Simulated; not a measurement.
# 1T-GeClBr under honeycomb BP, AB: dipole of the cell against applied field, fitted and tested on a withheld row

System: 1T-GeClBr under honeycomb BP, AB, 1 Br, 1 Ge, 1 Cl, 1 P and 1 B in the cell. Cell as run: a = 3.341, b = 3.341, c = 24.811 Å, angles 90.0, 90.0, 120.0°, 5 atoms. From the study “Stack of 1T-GeClBr under honeycomb BP, shifted by a third of the diagonal in a perpendicular field”.

Method: plane-wave DFT, LDA, built-in PAW; response to a field along the normal, atoms held. The program's warnings: xc potential rough in thin density. Semilocal functionals give gaps that are too small, and excitons are not included. The field series itself is without spin-orbit coupling.

Computed values, one withheld:

```tsv
applied field (V/Å)	dipole of the cell (e·Å)
-0.2	?
-0.1	-0.0589
0	-0.0146
0.1	0.0298
0.2	0.0744
0.35	0.1413
```

Q: What dipole of the cell should the row at applied field = -0.2 V/Å hold? Fit a suitable law to the other rows.

**Law.** In a weak field the induced dipole is proportional to the field, so the points should lie on a straight line whose intercept is the permanent dipole. In symbols, p = c0 + c1 F, with dipole of the cell in e·Å.

**Fit.** Least squares on 5 rows: the means are 0.11 for F and 0.0344 for the value; the sums about the means are Sxx = 0.122 and Sxy = 0.054285. So c1 = Sxy/Sxx = 0.444959 and c0 = 0.0344 − c1 × 0.11 = -0.014545.

```tsv
applied field (V/Å)	computed	fit	computed − fit
-0.1	-0.0589	-0.05904	0.00014
0	-0.0146	-0.01455	-0.00005
0.1	0.0298	0.02995	-0.00015
0.2	0.0744	0.07445	-0.00005
0.35	0.1413	0.14119	0.00011
```

The slope, 0.445 e Å²/V, is the response of the cell; times 14.40 eV Å it is a polarisability volume α of 6.41 Å³. Over the cell's area of 9.668 Å², 4πα/A = 8.33 Å, which in a slab model is d (1 − 1/ε).

**Prediction.** At applied field = -0.2 V/Å the law predicts -0.10354 e·Å. The computed value is -0.1031 e·Å, 0.00044 above the prediction (0.4 % of it). The row lies beyond the fitted rows, so this is an extrapolation. The miss is 4 times the rms residual of the fit, 0.00011.

Measured cost of this study's runs, whether or not they are used above (LDA, GeBPBrCl, 5 atoms, k-mesh 18×18×1, cutoff 420 eV), all on 4 threads of Arm Neoverse V1, shared host:

| run | runs | wall time |
| --- | --- | --- |
| SCF, bands and DOS | 2 | 22 s each |
| SCF and bands | 4 | 12 to 13 s each |

[Logs are printed without paths, hosts, clocks, repeated set-up lines and the standing remarks that a program may print on its own settings, such as how far it seeks lower states.]

[Hosts, paths, dates, database ids (printed as entryN), source tags and the programs' standing remarks are cut or masked in the printed files.]

[Maps of the electrostatic potential energy from the program leave out the sawtooth potential of an applied field or a dipole correction, so their vacuum need not be flat; planar profiles and work functions include it.]
